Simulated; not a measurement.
# Ba on Al(111): change of the work function

Aim: the work function of Al(111) at several coverages of Ba (fcc site), and the dipole that each adsorbate carries.

Calculated with an electronic-structure code; plane-wave DFT, PBE, built-in PAW.

**1. Set-up**

The cell holds 4 atoms: 4 Al. Cell: a = 2.864 Å, b = 2.864 Å, c = 25.015 Å, α = 90.0°, β = 90.0°, γ = 60.0°. Vacuum lies along c.

**2. The clean slab**

The bare slab comes first, as the zero from which every change is counted. The two lowest layers are held at bulk places and the upper ones relax. The dipole correction removes the false field that a one-sided slab makes across the periodic vacuum, so each face gets a flat vacuum level of its own.

The input, input.yaml:

```yaml
crystal:
  lattice:
    - [2.8637824638, 0.0, 0.0]
    - [1.4318912319, 2.4801083646, 0.0]
    - [0.0, 0.0, 25.0148057707]
  atoms:
    - { symbol: Al, position: [0.0, 0.0, 0.3597869231] }
    - { symbol: Al, position: [0.3333333333, 0.3333333333, 0.4532623077] }
    - { symbol: Al, position: [0.6666666667, 0.6666666667, 0.5467376923] }
    - { symbol: Al, position: [0.0, 0.0, 0.6402130769] }
kpoints:
  mp_grid: { grid: [12, 12, 1] }
hamiltonian:
  xc: pbe
scf:
  occupations: { method: fermi_dirac, width: 0.1 }
  convergence: { dr2_threshold: 1.0e-08 }
efield:
  axis: 3
  dipole_correction: true
  ramp_position: 0.97
  ramp_width: 0.06
relax:
  f_tol: 0.02
  max_steps: 60
  constraints: [{ sites: [0, 1] }]
output:
  write_potential: true
  write_density: true
  volumetric_format: npy
```

Run with:

```
$ dft run input.yaml --threads 2 --pin off --max-ram 3072MiB --backend cpu --events-out ev --progress --plain --runs-dir out
```

Numbers of over 12 decimals in the logs are rounded to 6 here.

Output:

```text
Engine: dft, aarch64-unknown-linux-gnu
Pseudopotentials: kind: paw
Pseudopotential: Al, paw, valence charge 3, recommended cutoff 420 eV (normal), Al.paw
Functional definition: PBE
  parameter kappa = 0.804
  parameter beta = 0.066725
  exchange = pbe_x(kappa = kappa, mu = beta*pi^2/3)
  correlation = pbe_c(beta = beta)
Crystal: 4 atoms, lattice volume = 177.667 Å³
Basis set: ecut = 420 eV, 3467 PW (Γ), exchange–correlation on 40×40×360 points (8 copies of the dense FFT grid, shifted against one another)
Bands: 10, of which v1, the nominal top of the filled ones, is band 6 counted from 1 (5 counted from 0)
Symmetry: 6 space group operations
k-points: 19 of 144 (time reversal used)
Non-local potential: Al, projectors of the file, l = 0: 2, l = 1: 2, l = 2: 1
PAW form: soft (Blöchl's): semilocal exchange-correlation on the pseudo side does not see the compensation charge
PAW one-centre angular grid: Al, 110 points (default); XC on 64 Gauss nodes
Initial density: superposition of atomic densities (neutral atoms: chi_scale 0, normalization atom), corrected by the library's trained network
Initial wavefunctions: pseudopotential atomic-orbital guess
Functional: x = pbe(κ = 0.804, μ = 0.219515), c = pbe(β = 0.066725)
SCF iter   1: F=—  HF=-2149.281065 eV  |F-HF|=—  |Δ(HF+E_count)|=         —  Δρ=1.37e-3  dr2=4.13e-2  ethr=1.77e-3  p=-0.000 e·Å  D=-1.79e-14 V/Å  ΔV_dip=0.00 eV  dr2_dipole=1.23e-6  V_vac-E_F(+/−)=3.96/3.96 eV  ⟨swp⟩=8.2  Hψ=1709  notcnv=0
efield: sawtooth ramp at fractional position 0.9700 (set: `efield.ramp_position`, or a place that a band, a saddle search or an elastic batch's reference lends), width 0.0600; the density the first Hamiltonian is built on has a dipole p = -0.000 e·Å; the dipole correction subtracts the counter field D = -1.79e-14 V/Å, which shifts the + side's vacuum level by +0.00 eV against the − side's; the planar-averaged density in the ramp window peaks in size at 6.8e-6 e/Å³
preconditioner: auto → LDOS  [metal: Δε(μ)=0.035 eV  Ē_g=6.481 eV  σ=0.100 eV  W_gap=0.09  n_scr=12 (ndim 8)  ℏωp=9.7 eV  f_vac=0.517  D(μ)=1.93/eV (n_scr^D=10)  β→1.0]
SCF iter   2: F=—  HF=-2149.278663 eV  |F-HF|=—  |Δ(HF+E_count)|=   2.40e-3  Δρ=4.15e-4  dr2=5.50e-4  ethr=3.44e-4  p=-0.000 e·Å  D=-2.16e-5 V/Å  ΔV_dip=0.00 eV  dr2_dipole=9.75e-7  V_vac-E_F(+/−)=4.05/4.05 eV  ⟨swp⟩=1.4  Hψ=364  notcnv=0
SCF iter   3: F=—  HF=-2149.278781 eV  |F-HF|=—  |Δ(HF+E_count)|=   1.18e-4  Δρ=1.46e-4  dr2=1.74e-4  ethr=4.59e-6  p=-0.000 e·Å  D=-1.14e-5 V/Å  ΔV_dip=0.00 eV  dr2_dipole=2.68e-9  V_vac-E_F(+/−)=4.05/4.05 eV  ⟨swp⟩=2.3  Hψ=349  notcnv=0
SCF iter   4: F=—  HF=-2149.278775 eV  |F-HF|=—  |Δ(HF+E_count)|=   6.25e-6  Δρ=2.72e-5  dr2=6.01e-6  ethr=1.45e-6  p=-0.000 e·Å  D=-4.98e-6 V/Å  ΔV_dip=0.00 eV  dr2_dipole=2.20e-9  V_vac-E_F(+/−)=4.05/4.05 eV  ⟨swp⟩=2.6  Hψ=311  notcnv=0
SCF iter   5: F=—  HF=-2149.278723 eV  |F-HF|=—  |Δ(HF+E_count)|=   5.25e-5  Δρ=8.22e-6  dr2=2.22e-7  ethr=5.01e-8  p=-0.000 e·Å  D=-2.02e-6 V/Å  ΔV_dip=0.00 eV  dr2_dipole=6.48e-11  V_vac-E_F(+/−)=4.05/4.05 eV  ⟨swp⟩=2.3  Hψ=315  notcnv=0
SCF iter   6: F=—  HF=-2149.278723 eV  |F-HF|=—  |Δ(HF+E_count)|=   3.20e-7  Δρ=1.90e-6  dr2=2.67e-8  ethr=1.85e-9  p=-0.000 e·Å  D=-6.66e-7 V/Å  ΔV_dip=0.00 eV  dr2_dipole=4.13e-15  V_vac-E_F(+/−)=4.05/4.05 eV  ⟨swp⟩=2.4  Hψ=314  notcnv=0
SCF iter   7: F=-2149.278723 eV  HF=-2149.278723 eV  |F-HF|=4.15e-9  |Δ(HF+E_count)|=   1.70e-8  Δρ=3.92e-7  dr2=9.37e-10  ethr=8.33e-11  p=-0.000 e·Å  D=-7.30e-8 V/Å  ΔV_dip=0.00 eV  dr2_dipole=1.46e-13  V_vac-E_F(+/−)=4.05/4.05 eV  ⟨swp⟩=9.1  Hψ=1233  notcnv=0
SCF 1 converged in 7 iterations: F = -2149.278723 eV  dr2 = 9.37e-10
  greatest PAW one-centre occupation: 0.462 electrons in one spin orbital (limit 2), on the Al atom at site 0 (counted from 0), in its partial waves of l = 0
relax step   1: F+E_penalty+E_count = -2149.27872285 eV  Δ(F+E_penalty+E_count) = +0.000e0 eV  max|allowed force component| = 1.320e-1 eV/Å  Δτ_max = 0.0000 Å  (7 SCF iters, accepted)
Initial density: handed on by an earlier stage of this run
Initial wavefunctions: those handed on with the density
iter 1 solved again at ethr=3.27e-4 eV; its pass at ethr=3.10e-3 eV (dr2=3.92e-2 eV) is discarded
SCF iter   1: F=—  HF=-2149.285072 eV  |F-HF|=—  |Δ(HF+E_count)|=         —  Δρ=1.34e-3  dr2=3.83e-2  ethr=3.27e-4  p=-0.000 e·Å  D=-7.52e-8 V/Å  ΔV_dip=0.00 eV  dr2_dipole=4.72e-3  V_vac-E_F(+/−)=4.05/4.05 eV  ⟨swp⟩=1.2  Hψ=1170  notcnv=0
efield: sawtooth ramp at fractional position 0.9700 (set: `efield.ramp_position`, or a place that a band, a saddle search or an elastic batch's reference lends), width 0.0600; the density the first Hamiltonian is built on has a dipole p = -0.000 e·Å; the dipole correction subtracts the counter field D = -7.52e-8 V/Å, which shifts the + side's vacuum level by +0.00 eV against the − side's; the planar-averaged density in the ramp window peaks in size at 1.7e-7 e/Å³
preconditioner: auto → LDOS  [metal: Δε(μ)=0.063 eV  Ē_g=6.503 eV  σ=0.100 eV  W_gap=0.15  n_scr=12 (ndim 8)  ℏωp=9.7 eV  f_vac=0.521  D(μ)=1.95/eV (n_scr^D=10)  β→1.0]
SCF iter   2: F=—  HF=-2149.281980 eV  |F-HF|=—  |Δ(HF+E_count)|=   3.09e-3  Δρ=4.25e-4  dr2=1.25e-3  ethr=3.19e-4  p=0.000 e·Å  D=1.82e-7 V/Å  ΔV_dip=-0.00 eV  dr2_dipole=2.59e-4  V_vac-E_F(+/−)=4.03/4.03 eV  ⟨swp⟩=2.1  Hψ=258  notcnv=0
SCF iter   3: F=—  HF=-2149.281849 eV  |F-HF|=—  |Δ(HF+E_count)|=   1.31e-4  Δρ=1.92e-4  dr2=2.96e-4  ethr=1.04e-5  p=0.000 e·Å  D=6.48e-5 V/Å  ΔV_dip=-0.00 eV  dr2_dipole=1.61e-6  V_vac-E_F(+/−)=4.02/4.02 eV  ⟨swp⟩=2.4  Hψ=337  notcnv=0
SCF iter   4: F=—  HF=-2149.281822 eV  |F-HF|=—  |Δ(HF+E_count)|=   2.67e-5  Δρ=2.12e-5  dr2=3.32e-6  ethr=2.46e-6  p=0.000 e·Å  D=8.41e-5 V/Å  ΔV_dip=-0.00 eV  dr2_dipole=8.88e-8  V_vac-E_F(+/−)=4.02/4.02 eV  ⟨swp⟩=2.3  Hψ=272  notcnv=0
SCF iter   5: F=—  HF=-2149.281817 eV  |F-HF|=—  |Δ(HF+E_count)|=   5.30e-6  Δρ=7.09e-6  dr2=1.97e-7  ethr=2.77e-8  p=0.000 e·Å  D=7.28e-5 V/Å  ΔV_dip=-0.00 eV  dr2_dipole=1.99e-8  V_vac-E_F(+/−)=4.02/4.02 eV  ⟨swp⟩=2.4  Hψ=343  notcnv=0
SCF iter   6: F=—  HF=-2149.281817 eV  |F-HF|=—  |Δ(HF+E_count)|=   1.41e-7  Δρ=1.36e-6  dr2=1.11e-8  ethr=1.64e-9  p=0.000 e·Å  D=6.54e-5 V/Å  ΔV_dip=-0.00 eV  dr2_dipole=2.37e-11  V_vac-E_F(+/−)=4.02/4.02 eV  ⟨swp⟩=2.5  Hψ=297  notcnv=0
SCF iter   7: F=-2149.281817 eV  HF=-2149.281817 eV  |F-HF|=2.26e-9  |Δ(HF+E_count)|=   5.33e-9  Δρ=3.42e-7  dr2=9.00e-10  ethr=8.33e-11  p=0.000 e·Å  D=6.31e-5 V/Å  ΔV_dip=-0.00 eV  dr2_dipole=5.33e-14  V_vac-E_F(+/−)=4.02/4.02 eV  ⟨swp⟩=9.1  Hψ=1236  notcnv=0
SCF 2 converged in 7 iterations: F = -2149.281817 eV  dr2 = 9.00e-10
  greatest PAW one-centre occupation: 0.463 electrons in one spin orbital (limit 2), on the Al atom at site 3 (counted from 0), in its partial waves of l = 0
relax step   2: F+E_penalty+E_count = -2149.28181683 eV  Δ(F+E_penalty+E_count) = -3.094e-3 eV  max|allowed force component| = 5.697e-2 eV/Å  Δτ_max = 0.0619 Å  (7 SCF iters, accepted)
SCF iter   1: F=—  HF=-2149.282212 eV  |F-HF|=—  |Δ(HF+E_count)|=         —  Δρ=2.15e-4  dr2=1.06e-3  ethr=4.10e-5  p=0.000 e·Å  D=6.31e-5 V/Å  ΔV_dip=-0.00 eV  dr2_dipole=1.83e-4  V_vac-E_F(+/−)=4.02/4.02 eV  ⟨swp⟩=2.3  Hψ=665  notcnv=0
efield: sawtooth ramp at fractional position 0.9700 (set: `efield.ramp_position`, or a place that a band, a saddle search or an elastic batch's reference lends), width 0.0600; the density the first Hamiltonian is built on has a dipole p = 0.000 e·Å; the dipole correction subtracts the counter field D = 6.31e-5 V/Å, which shifts the + side's vacuum level by -0.00 eV against the − side's; the planar-averaged density in the ramp window peaks in size at 5.2e-8 e/Å³
preconditioner: auto → LDOS  [metal: Δε(μ)=0.068 eV  Ē_g=6.492 eV  σ=0.100 eV  W_gap=0.16  n_scr=12 (ndim 8)  ℏωp=9.7 eV  f_vac=0.520  D(μ)=1.91/eV (n_scr^D=10)  β→1.0]
SCF iter   2: F=—  HF=-2149.282106 eV  |F-HF|=—  |Δ(HF+E_count)|=   1.05e-4  Δρ=1.28e-4  dr2=8.40e-5  ethr=8.82e-6  p=0.000 e·Å  D=7.97e-5 V/Å  ΔV_dip=-0.00 eV  dr2_dipole=8.18e-7  V_vac-E_F(+/−)=4.02/4.02 eV  ⟨swp⟩=1.6  Hψ=363  notcnv=0
SCF iter   3: F=—  HF=-2149.282096 eV  |F-HF|=—  |Δ(HF+E_count)|=   1.06e-5  Δρ=2.29e-5  dr2=9.96e-6  ethr=7.00e-7  p=-0.000 e·Å  D=-1.38e-5 V/Å  ΔV_dip=0.00 eV  dr2_dipole=1.95e-6  V_vac-E_F(+/−)=4.02/4.02 eV  ⟨swp⟩=2.7  Hψ=381  notcnv=0
SCF iter   4: F=—  HF=-2149.282096 eV  |F-HF|=—  |Δ(HF+E_count)|=   1.92e-7  Δρ=5.61e-6  dr2=6.74e-7  ethr=8.30e-8  p=-0.000 e·Å  D=-3.55e-5 V/Å  ΔV_dip=0.00 eV  dr2_dipole=1.17e-7  V_vac-E_F(+/−)=4.02/4.02 eV  ⟨swp⟩=1.4  Hψ=224  notcnv=0
SCF iter   5: F=-2149.282096 eV  HF=-2149.282096 eV  |F-HF|=7.79e-9  |Δ(HF+E_count)|=   4.76e-8  Δρ=9.72e-7  dr2=3.57e-9  ethr=8.33e-11  p=-0.000 e·Å  D=-4.17e-5 V/Å  ΔV_dip=0.00 eV  dr2_dipole=4.91e-10  V_vac-E_F(+/−)=4.02/4.02 eV  ⟨swp⟩=8.5  Hψ=1456  notcnv=0
SCF 3 converged in 5 iterations: F = -2149.282096 eV  dr2 = 3.57e-9
  greatest PAW one-centre occupation: 0.463 electrons in one spin orbital (limit 2), on the Al atom at site 0 (counted from 0), in its partial waves of l = 0
relax step   3: F+E_penalty+E_count = -2149.28209604 eV  Δ(F+E_penalty+E_count) = -2.792e-4 eV  max|allowed force component| = 2.389e-3 eV/Å  Δτ_max = 0.0093 Å  (5 SCF iters, accepted)
NSCF: frozen V_eff on 19 k-points
the band table was solved once a step of the walk had ended and its energy, with any forces and stress, was formed, with the checks that follow a solve (2035 applications of the Hamiltonian). They found nothing against the state; the energy, forces and stress were not computed again (output.eigenvalues in the input reference)
WARN: The input density's exchange-correlation potential varies sharply where the density is thin. Do not read a vacuum level from v_tot or v_xc, or from such a field of the output density. On a cell that repeats whose density bears no net charge and no dipole along the vacuum's axis use v_es (v_loc + v_h of the components); under efield.dipole_correction with no amplitude use v_es + v_field, which holds any external [...]
SCF converged after 5 iterations
Free energy (F): -2149.282096 eV
Harris-Foulkes:  -2149.282096 eV  (|F-HF|=7.79e-9)
Internal energy: -2149.219587 eV  (E = F + TS)
E sigma→0 (E₀):  -2149.250841 eV
Entropy (-TS):   -0.062509 eV (-15.627 meV/atom)
Fermi energy:    0.479266 eV
Dipole field:    D = -0.000073 V/Å  (p = -0.000072 e·Å, saw-weighted, corrected)
Work function:   Φ+ = 4.0205 eV   Φ− = 4.0187 eV
Levels:          The Fermi level and band energies are counted from a zero that moves with the ramp; work functions are not
--- Per-component energies (eV) ---
  E_band       = -44.413710
  E_kinetic    = 87.546440
  E_local      = -3014.590194  (includes V_loc(G=0)·N_el)
  E_nonlocal   = 41.703702
  E_hartree    = 1484.218628
  E_xc         = -156.809171
  E_vxc        = -112.957825  (∫ρ·V_xc dr)
  E_paw        = -1869.225999  (= ΣΔE_a)
  E_vpaw       = -14.554873  (= ΣTr[D̂ρ^β])
  E_aug_tail   = -0.000009  (compensation charges beyond the density's cutoff)
  E_efield     = 0.000000  (sawtooth field / dipole correction)
  E_vefield    = -0.000024  (∫n·V_field dr)
  E_ewald      = 1277.937017
  E_smearing   = -0.062509  (= −TS)
  E_closure    = -0.000000  (closes the sum)
  Σ components = -2149.282096   (vs F -2149.282096, Δ=0.00e0)
--- Forces (eV/Å), atoms counted from 1 ---
  atom   1  Al    -0.00000000     0.00000000     0.01001900
  atom   2  Al    -0.00000000     0.00000000    -0.01099822
  atom   3  Al     0.00000000    -0.00000000    -0.00139935
  atom   4  Al    -0.00000000    -0.00000000     0.00238930
  max |Σ_I F_I| component: 1.07e-5 eV/Å
--- Band table (eV; the first three rows and the last of 19) ---
  k-point 0: bands = ["-10.3221", "-9.2285", "-7.6200", "-5.3461", "-2.8883", "0.0394", "2.5925", "4.0136", "4.4355", "5.4494"]
  k-point 1: bands = ["-10.1555", "-9.0628", "-7.4556", "-5.1818", "-2.7320", "0.1950", "2.7478", "4.1769", "4.6017", "5.6108"]
  k-point 2: bands = ["-9.6568", "-8.5668", "-6.9634", "-4.6912", "-2.2635", "0.6555", "3.1920", "4.6420", "5.0801", "5.6506"]
  k-point 18: bands = ["-2.6054", "-2.5276", "-2.5272", "-1.6010", "-1.5972", "-1.4746", "-0.1635", "-0.1632", "0.8321", "2.3628"]
--- Relaxed structure (3 steps of the walk, 3 accepted, 0 SCFs on fresh bases) ---
  F+E_penalty+E_count = -2149.28209604 eV   max|allowed force component| = 2.389e-3 eV/Å
  atoms:
    - { symbol: Al, position: [0.0, 0.0, 0.3597869231] }
    - { symbol: Al, position: [0.333333, 0.333333, 0.453262] }
    - { symbol: Al, position: [0.666667, 0.666667, 0.544636] }
    - { symbol: Al, position: [0, 0, 0.637923] }
```

Elapsed: 4.9 s, on 2 threads of Arm Neoverse V1, shared host; peak memory 0.35 GiB; 9.6 s of CPU time.

Step by step:

```csv
step,energy less that of the first step (eV),largest force component (eV/Å)
1,0.0000,0.1320
2,-0.0031,0.0570
3,-0.0034,0.0024
```

Forces are held to the 6 operations that the run works with; a distortion that breaks them can't arise in this run.

The atoms that moved most (Å):

```csv
atom,dx,dy,dz,length
Al4,0.000,0.000,-0.057,0.057
Al3,0.000,0.000,-0.053,0.053
```

The relaxed structure:

```xyz
4
Lattice="2.8638 0.0000 0.0000 1.4319 2.4801 0.0000 0.0000 0.0000 25.0148" Properties=species:S:1:pos:R:3
Al    0.0000    0.0000    9.0000
Al    1.4319    0.8267   11.3383
Al    2.8638    1.6534   13.6240
Al    0.0000    0.0000   15.9575
```

Numbers from this step:

```
energy at zero smearing   : -2149.2508 eV
work function, upper face : 4.021 eV
dipole along the normal   : -7.20e-5 e·Å
```

Running mean over 2.338 Å of the planar mean; the ramp of the sawtooth is left out. Table of electron's electrostatic potential energy less the Fermi level by z:

z (Å), electron's electrostatic potential energy less the Fermi level (eV) and a bar from the least value:
```
        4       4.02 ##############################
        5       4.01 ##############################
        6       3.92 ##############################
        7       2.91 ##########################
        8      -1.37 ############
        9      -4.40 #
       10      -4.58 #
       11      -4.61 #
       12      -4.78 
       13      -4.77 
       14      -4.62 #
       15      -4.59 #
       16      -4.37 #
       17      -1.17 ############
       18       3.02 ###########################
       19       3.93 ##############################
       20       4.01 ##############################
       21       4.02 ##############################
```

The relaxation took 3 steps and lowered the energy by 0.0034 eV; the largest force on the free atoms ends at 0.0024 eV/Å.

The work function of the upper face is 4.02 eV.

(Continued in part 2 of 3.)

[Logs are printed without paths, hosts, clocks, repeated set-up lines and the standing remarks that a program may print on its own settings, such as how far it seeks lower states.]

[Hosts, paths, dates, database ids (printed as entryN), source tags and the programs' standing remarks are cut or masked in the printed files.]

[Maps of the electrostatic potential energy from the program leave out the sawtooth potential of an applied field or a dipole correction, so their vacuum need not be flat; planar profiles and work functions include it.]
